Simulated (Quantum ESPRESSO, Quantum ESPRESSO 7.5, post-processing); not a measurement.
# 2H-CrTe2, 1 layer: parallel layout and speed

Aim: which layout of ranks, pools and threads brings 2H-CrTe2, 1 layer to self-consistency fastest, and whether the result stays the same.

Program: Quantum ESPRESSO 7.5. Level of theory: plane-wave DFT, PBE, GBRV ultrasoft pseudopotentials. Results are calculated unless marked as measured.

This is a report of a sequence of runs, with most program output left out.

### 1. The starting structure

The cell holds 3 atoms: 2 Te and 1 Cr. Cell: a = 3.690 Å, b = 3.690 Å, c = 20.155 Å, α = 90.0°, β = 90.0°, γ = 120.0°. It derives from CrTe2. Vacuum lies along c.

This sheet is a model structure: its symmetry is held, and its stability is not tested here.

This run has no spin polarisation, although Cr can carry a moment. A spin-polarised state was not tried and may lie lower.

### 2. SCF with pw.x: 4 ranks, 4 pools, 1 thread a rank

The first run is the reference of the series.

Contents of c0.in:

```
&control
  prefix = 'c0'
  outdir = './out'
  pseudo_dir = './pseudo'
  calculation = 'scf'
  tprnfor = .true.
/
&system
  ibrav = 0
  nat = 3
  ntyp = 2
  ecutwfc = 40
  ecutrho = 200
  occupations = 'smearing'
  smearing = 'fd'
  degauss = 0.004
  assume_isolated = 'esm'
  esm_bc = 'bc1'
/
&electrons
  conv_thr = 1e-07
  mixing_beta = 0.4
  electron_maxstep = 120
  mixing_mode = 'local-TF'
/
ATOMIC_SPECIES
  Te  127.6000  te_pbe_v1.uspp.F.UPF
  Cr  51.9961  cr_pbe_v1.5.uspp.F.UPF
CELL_PARAMETERS angstrom
  3.69000000000000 0.00000000000000 0.00000000000000
  -1.84500000000000 3.19563373996458 0.00000000000000
  0.00000000000000 0.00000000000000 20.15537699807804
ATOMIC_POSITIONS crystal
  Te  0.333333333333 0.666666666667 -0.078276308064
  Cr  0.000000000000 0.000000000000 0.000000000000
  Te  0.333333333333 0.666666666667 0.078276308064
K_POINTS automatic
  6 6 1 0 0 0
```

On the command line:

```
OMP_NUM_THREADS=1 mpirun -n 4 pw.x -nk 4 -in c0.in > c0.out
```

Wall time 32 s (4 MPI ranks of Arm Neoverse V2, shared host); peak memory 0.66 GiB.

Numbers from this step:

```
free energy                                                    : -3108.6841 eV
energy at zero smearing                                        : -3108.6791 eV
Fermi energy                                                   : -4.896 eV
valence top, on the run's zero                                 : -4.894 eV
conduction bottom, on the run's zero                           : -4.852 eV
gap by band count                                              : 0.04187 eV
vacuum line at the lower end of the cell, over the Fermi level : 4.896 eV
vacuum line at the upper end of the cell, over the Fermi level : 4.896 eV
```

Electrostatic potential energy of an electron; zero at the Fermi level. Table of potential energy, planar mean by z:

z (Å), potential energy, planar mean (eV) and a bar from the least value:
```
    -10.0        4.9 ################
     -9.5        4.9 ################
     -9.0        4.9 ################
     -8.5        4.9 ################
     -8.0        4.9 ################
     -7.5        4.9 ################
     -7.0        4.9 ################
     -6.5        4.9 ################
     -6.0        4.9 ################
     -5.5        4.9 ################
     -5.0        4.9 ################
     -4.5        4.9 ################
     -4.0        4.8 ################
     -3.5        4.6 ################
     -3.0        3.7 ###############
     -2.5        1.2 #############
     -2.0       12.5 #######################
     -1.5       19.7 ##############################
     -1.0        5.5 #################
     -0.5       -6.4 ######
      0.0      -12.6 
      0.5       -6.4 ######
      1.0        5.5 #################
      1.5       19.7 ##############################
      2.0       12.5 #######################
      2.5        1.2 #############
      3.0        3.7 ###############
      3.5        4.6 ################
      4.0        4.8 ################
      4.5        4.9 ################
      5.0        4.9 ################
      5.5        4.9 ################
      6.0        4.9 ################
      6.5        4.9 ################
      7.0        4.9 ################
      7.5        4.9 ################
      8.0        4.9 ################
      8.5        4.9 ################
      9.0        4.9 ################
      9.5        4.9 ################
```

The program's own clock; routines nest. Time by routine:

| routine | wall time (s) | calls |
| --- | --- | --- |
| PWSCF | 31.55 | 1 |
| electrons | 30.65 | 1 |
| c_bands | 11.13 | 36 |
| mix_rho | 10.41 | 36 |
| cegterg | 9.97 | 72 |
| h_psi | 7.8 | 436 |
| fftw | 7.18 | 8722 |
| vloc_psi | 6.83 | 436 |
| ffts | 6.13 | 4370 |
| sum_band | 4.36 | 36 |
| newd | 2.68 | 37 |
| v_of_rho | 2.02 | 37 |
| fft | 0.85 | 490 |
| calbec | 0.62 | 516 |

The vacuum levels are read from the outermost 0.7 Å of the cell on either side.

The run needed 36 iterations to bring the estimated error under 1e-07 Ry; the largest force on any atom, held or free, is 1.03 eV/Å.

Inside the slab this potential holds the local part of the pseudopotentials, which can be repulsive at the nuclei; only its value in the vacuum has a meaning of its own.

### 3. Ground state: 4 ranks, 2 pools, 1 thread a rank

c1.in is the input of step 2 with these lines changed:

```diff
@@ -1,3 +1,3 @@
 &control
-  prefix = 'c0'
+  prefix = 'c1'
   outdir = './out'
```

On the command line:

```
OMP_NUM_THREADS=1 mpirun -n 4 pw.x -nk 2 -in c1.in > c1.out
```

It took 18 s on 4 MPI ranks; peak memory 0.45 GiB; 70 s of CPU time.

This step gave:

* valence top, on the run's zero: -4.895 eV
* conduction bottom, on the run's zero: -4.853 eV
* gap by band count: 0.04186 eV

The program's own clock; routines nest. Time by routine:

| routine | wall time (s) | calls |
| --- | --- | --- |
| PWSCF | 16.99 | 1 |
| electrons | 16.32 | 1 |
| c_bands | 8.16 | 23 |
| cegterg | 7.67 | 92 |
| h_psi | 6.17 | 545 |
| fftw | 5.84 | 11730 |
| vloc_psi | 5.51 | 545 |
| mix_rho | 3.17 | 23 |
| sum_band | 2.78 | 23 |
| ffts | 1.85 | 2721 |
| newd | 1.65 | 24 |
| v_of_rho | 0.62 | 24 |
| calbec | 0.43 | 653 |
| init_run | 0.4 | 1 |

Counted from each run's own zero (the Fermi level), the vacuum level differs from the first run's by +0 meV.

### 4. Self-consistent run: 4 ranks, 1 pool, 1 thread a rank

c2.in is the input of step 3 with these lines changed:

```diff
@@ -1,3 +1,3 @@
 &control
-  prefix = 'c1'
+  prefix = 'c2'
   outdir = './out'
```

On the command line:

```
OMP_NUM_THREADS=1 mpirun -n 4 pw.x -nk 1 -in c2.in > c2.out
```

The job ended after 14 s (4 MPI ranks; peak memory 0.56 GiB).

Numbers from this step:

- Fermi energy: -4.897 eV
- gap by band count: 0.04182 eV
- vacuum line at the lower end of the cell, over the Fermi level: 4.897 eV
- vacuum line at the upper end of the cell, over the Fermi level: 4.897 eV

The program's own clock; routines nest. Time by routine:

| routine | wall time (s) | calls |
| --- | --- | --- |
| PWSCF | 13.17 | 1 |
| electrons | 12.54 | 1 |
| c_bands | 6.39 | 23 |
| cegterg | 6.17 | 161 |
| h_psi | 4.91 | 883 |
| fftw | 4.71 | 18569 |
| vloc_psi | 4.37 | 883 |
| sum_band | 2.64 | 23 |
| newd | 1.64 | 24 |
| mix_rho | 1.62 | 23 |
| ffts | 0.93 | 2665 |
| init_run | 0.39 | 1 |
| calbec | 0.37 | 1072 |
| v_of_rho | 0.32 | 24 |

Counted from each run's own zero (the Fermi level), the vacuum level differs from the first run's by +1 meV.

### 5. Self-consistent run: 2 ranks, 2 pools, 2 threads a rank

c3.in is the input of step 4 with these lines changed:

```diff
@@ -1,3 +1,3 @@
 &control
-  prefix = 'c2'
+  prefix = 'c3'
   outdir = './out'
```

On the command line:

```
OMP_NUM_THREADS=2 mpirun -n 2 pw.x -nk 2 -in c3.in > c3.out
```

It took 63 s on 2 MPI ranks; peak memory 0.42 GiB; 2.5 min of CPU time.

Read from the output:

- Fermi energy: -4.898 eV
- valence top, on the run's zero: -4.896 eV
- conduction bottom, on the run's zero: -4.854 eV
- gap by band count: 0.04191 eV
- vacuum line at the lower end of the cell, over the Fermi level: 4.898 eV
- vacuum line at the upper end of the cell, over the Fermi level: 4.898 eV

The program's own clock; routines nest. Time by routine:

| routine | wall time (s) | calls |
| --- | --- | --- |
| PWSCF | 61.98 | 1 |
| electrons | 60.22 | 1 |
| fftw | 44.08 | 10018 |
| c_bands | 41.35 | 22 |
| cegterg | 39.86 | 88 |
| h_psi | 39.08 | 477 |
| vloc_psi | 38.46 | 477 |
| sum_band | 10.46 | 22 |
| mix_rho | 3.78 | 22 |
| newd | 3.69 | 23 |
| ffts | 1.99 | 2552 |
| init_run | 1.26 | 1 |
| v_of_rho | 1.08 | 23 |
| wfcinit | 0.72 | 1 |

Counted from each run's own zero (the Fermi level), the vacuum level differs from the first run's by +2 meV.

### 6. Ground state: 2 ranks, 1 pool, 2 threads a rank

c4.in is the input of step 5 with these lines changed:

```diff
@@ -1,3 +1,3 @@
 &control
-  prefix = 'c3'
+  prefix = 'c4'
   outdir = './out'
```

On the command line:

```
OMP_NUM_THREADS=2 mpirun -n 2 pw.x -nk 1 -in c4.in > c4.out
```

Wall time 24 s (2 MPI ranks); peak memory 0.32 GiB; 66 s of CPU time.

This step gave:

```
Fermi energy                                                   : -4.896 eV
valence top, on the run's zero                                 : -4.894 eV
conduction bottom, on the run's zero                           : -4.852 eV
gap by band count                                              : 0.04186 eV
vacuum line at the lower end of the cell, over the Fermi level : 4.896 eV
vacuum line at the upper end of the cell, over the Fermi level : 4.896 eV
```

The program's own clock; routines nest. Time by routine:

| routine | wall time (s) | calls |
| --- | --- | --- |
| PWSCF | 23.53 | 1 |
| electrons | 22.58 | 1 |
| c_bands | 10 | 25 |
| cegterg | 9.54 | 175 |
| h_psi | 7.89 | 931 |
| vloc_psi | 7.18 | 931 |
| fftw | 7.15 | 20871 |
| sum_band | 5.39 | 25 |
| newd | 4.07 | 26 |
| mix_rho | 2.63 | 25 |
| ffts | 1.46 | 2975 |
| v_of_rho | 0.63 | 26 |
| init_run | 0.53 | 1 |
| calbec | 0.45 | 1134 |

Counted from each run's own zero (the Fermi level), the vacuum level differs from the first run's by -0 meV.

### 7. Ground state: 1 rank, 1 pool, 4 threads a rank

c5.in is the input of step 6 with these lines changed:

```diff
@@ -1,3 +1,3 @@
 &control
-  prefix = 'c4'
+  prefix = 'c5'
   outdir = './out'
```

On the command line:

```
OMP_NUM_THREADS=4 pw.x -nk 1 -in c5.in > c5.out
```

It took 3.1 min on 1 MPI rank; peak memory 0.33 GiB.

Numbers from this step:

* Fermi energy: -4.894 eV
* valence top, on the run's zero: -4.892 eV
* conduction bottom, on the run's zero: -4.850 eV
* gap by band count: 0.04212 eV
* vacuum line at the lower end of the cell, over the Fermi level: 4.894 eV
* vacuum line at the upper end of the cell, over the Fermi level: 4.894 eV

The program's own clock; routines nest. Time by routine:

| routine | wall time (s) | calls |
| --- | --- | --- |
| PWSCF | 185 | 1 |
| electrons | 181.4 | 1 |
| fftw | 159.2 | 19826 |
| c_bands | 140.1 | 24 |
| h_psi | 139.5 | 929 |
| cegterg | 139.3 | 168 |
| vloc_psi | 138.6 | 929 |
| sum_band | 30.14 | 24 |
| newd | 7.49 | 25 |
| init_run | 2.91 | 1 |
| mix_rho | 2.8 | 24 |
| wfcinit | 2.2 | 1 |
| ffts | 1.33 | 2836 |
| v_of_rho | 1.12 | 25 |

Counted from each run's own zero (the Fermi level), the vacuum level differs from the first run's by -2 meV.

### 8. SCF with pw.x: 2 ranks, 2 pools, 1 thread a rank

c6.in is the input of step 7 with these lines changed:

```diff
@@ -1,3 +1,3 @@
 &control
-  prefix = 'c5'
+  prefix = 'c6'
   outdir = './out'
```

On the command line:

```
OMP_NUM_THREADS=1 mpirun -n 2 pw.x -nk 2 -in c6.in > c6.out
```

Elapsed: 29 s, on 2 MPI ranks; peak memory 0.38 GiB.

Read from the output:

- conduction bottom, on the run's zero: -4.851 eV
- gap by band count: 0.04188 eV

The program's own clock; routines nest. Time by routine:

| routine | wall time (s) | calls |
| --- | --- | --- |
| PWSCF | 28.48 | 1 |
| electrons | 27.25 | 1 |
| c_bands | 12.11 | 20 |
| cegterg | 11.3 | 80 |
| h_psi | 8.89 | 469 |
| fftw | 8.18 | 9954 |
| vloc_psi | 7.8 | 469 |
| mix_rho | 5.58 | 20 |
| sum_band | 5.05 | 20 |
| newd | 3.43 | 21 |
| ffts | 3.24 | 2322 |
| v_of_rho | 1.19 | 21 |
| init_run | 0.74 | 1 |
| calbec | 0.72 | 565 |

Counted from each run's own zero (the Fermi level), the vacuum level differs from the first run's by -2 meV.

### 9. Ground state: 1 rank, 1 pool, 1 thread a rank

c7.in is the input of step 8 with these lines changed:

```diff
@@ -1,3 +1,3 @@
 &control
-  prefix = 'c6'
+  prefix = 'c7'
   outdir = './out'
```

On the command line:

```
OMP_NUM_THREADS=1 pw.x -nk 1 -in c7.in > c7.out
```

Elapsed: 47 s, on 1 MPI rank; peak memory 0.33 GiB.

Read from the output:

```
conduction bottom, on the run's zero : -4.850 eV
gap by band count                    : 0.04223 eV
```

The program's own clock; routines nest. Time by routine:

| routine | wall time (s) | calls |
| --- | --- | --- |
| PWSCF | 46.57 | 1 |
| electrons | 44.87 | 1 |
| c_bands | 20.51 | 22 |
| cegterg | 19.74 | 154 |
| h_psi | 15.68 | 796 |
| fftw | 14.56 | 17986 |
| vloc_psi | 13.75 | 796 |
| sum_band | 10.32 | 22 |
| newd | 7.13 | 23 |
| mix_rho | 5.96 | 22 |
| ffts | 3.53 | 2542 |
| calbec | 1.28 | 978 |
| v_of_rho | 1.23 | 23 |
| init_run | 1.04 | 1 |

Counted from each run's own zero (the Fermi level), the vacuum level differs from the first run's by -2 meV.

### 10. The series side by side

All levels:

| level | vacuum level over the Fermi level (eV) | its change from the first (meV) | energy from the first (meV an atom) | SCF iterations | wall time (s) | peak memory (GiB) | CPU time (s) |
| --- | --- | --- | --- | --- | --- | --- | --- |
| 4 ranks, 4 pools, 1 thread a rank | 4.896 | 0 | 0 | 36 | 32.11 | 0.66 | 128.1 |
| 4 ranks, 2 pools, 1 thread a rank | 4.896 | 0.4 | -1.13e-4 | 23 | 17.55 | 0.45 | 69.82 |
| 4 ranks, 1 pool, 1 thread a rank | 4.897 | 0.9 | -2.27e-4 | 23 | 13.73 | 0.56 | 54.56 |
| 2 ranks, 2 pools, 2 threads a rank | 4.898 | 1.7 | 9.07e-5 | 22 | 62.53 | 0.42 | 150.9 |
| 2 ranks, 1 pool, 2 threads a rank | 4.896 | -0.4 | -1.59e-4 | 25 | 24.08 | 0.32 | 66.39 |
| 1 rank, 1 pool, 4 threads a rank | 4.894 | -2.2 | -0.001202 | 24 | 185.5 | 0.33 | 298.3 |
| 2 ranks, 2 pools, 1 thread a rank | 4.894 | -1.8 | -9.07e-5 | 20 | 29.02 | 0.38 | 57.9 |
| 1 rank, 1 pool, 1 thread a rank | 4.894 | -2.4 | -0.001769 | 22 | 47.04 | 0.33 | 47.02 |

### 11. Worked from the printed numbers

Efficiency = (t₁ n₁)/(t₂ n₂) an iteration = (47.0/22 × 1) / (13.7/23 × 4) = 0.90.

### 12. What came out

```
fastest                            : 4 ranks, 1 pool, 1 thread a rank: 14 s, 23 iterations
slowest that converged             : 1 rank, 1 pool, 4 threads a rank: 3.1 min, 24 iterations
largest change of the vacuum level : 2 meV
```

What this shows: The fastest choice is 4 ranks, 1 pool, 1 thread a rank: 14 s, 23 iterations. From 1 to 4 cores the time an iteration falls from 2.1 to 0.60 s, a parallel efficiency of 90 % by this measure and of 86 % in wall time; iterations differ in number and cost. On all 4 cores the layouts span 0.60 s (4 ranks, 1 pool, 1 thread a rank) to 7.7 s an iteration (1 rank, 1 pool, 4 threads a rank), and 0.32 to 0.66 GiB. Some layouts with several threads a rank ran hardly faster than one core, or slower; the cause (binding, or neighbours on the host) was not examined. The vacuum level differs by up to 4 meV between layouts, the slack that the SCF threshold leaves. Iteration counts run from 20 to 36 with the layout alone. The times come from a shared host and are rough. Peak memory is sampled during the run and can miss the peak. The geometry is as built, not relaxed.

[Logs are printed without paths, hosts, clocks, repeated set-up lines and the standing remarks that a program may print on its own settings, such as how far it seeks lower states.]

[Hosts, paths, dates, database ids (printed as entryN), source tags and the programs' standing remarks are cut or masked in the printed files.]

[Maps of the electrostatic potential energy from the unnamed code leave out the sawtooth potential of an applied field or a dipole correction, so their vacuum need not be flat; planar profiles and work functions include it.]
